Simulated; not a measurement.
# Calculated records

```xyz
8
Lattice="4.484 0.000 0.000 0.000 4.411 0.000 0.000 0.000 26.986" Properties=species:S:1:pos:R:3 subject="Puckered SnTe bilayer (AB) in a perpendicular field" method="plane-wave DFT, LDA, built-in PAW (and 4 further levels or steps)" program="unnamed code" settings_of_one_run="cutoff 420 eV, 10×10×1 k-mesh, Fermi-Dirac occupations, smearing width 0.05 eV, 2 layers, stack puckered SnTe bilayer (AB), PAW set soft 2" cost="13 runs, 65 min in all on 4 threads of Arm Neoverse V1, shared host (the runs of this entry)" notes="The program’s warnings: xc potential rough in thin density. Semilocal functionals give gaps that are too small, and excitons are not included. The field series itself is without spin-orbit coupling." gap_without_field="0.323 eV" ionisation_energy_upper_face="4.23 eV" electron_affinity_upper_face="3.91 eV" equivalent_conductor_thickness_atoms_held="11.6 Å" equivalent_conductor_thickness_atoms_relaxed="11.7 Å" largest_split_over_2k_that_stays_linear_in_k_at_minus_0p2_v_a="0.109 eV Å"
Sn    0.060    0.000    9.097
Te    2.189    2.206    9.000
Te    4.427    0.000   11.962
Sn    2.292    2.206   11.894
Sn    0.050    2.206   15.092
Te    2.185    0.000   15.023
Te    4.431    2.206   17.986
Sn    2.302    0.000   17.889
```

[Logs are printed without paths, hosts, clocks, repeated set-up lines and the standing remarks that a program may print on its own settings, such as how far it seeks lower states.]

[Hosts, paths, dates, database ids (printed as entryN), source tags and the programs' standing remarks are cut or masked in the printed files.]

[Maps of the electrostatic potential energy from the program leave out the sawtooth potential of an applied field or a dipole correction, so their vacuum need not be flat; planar profiles and work functions include it.]
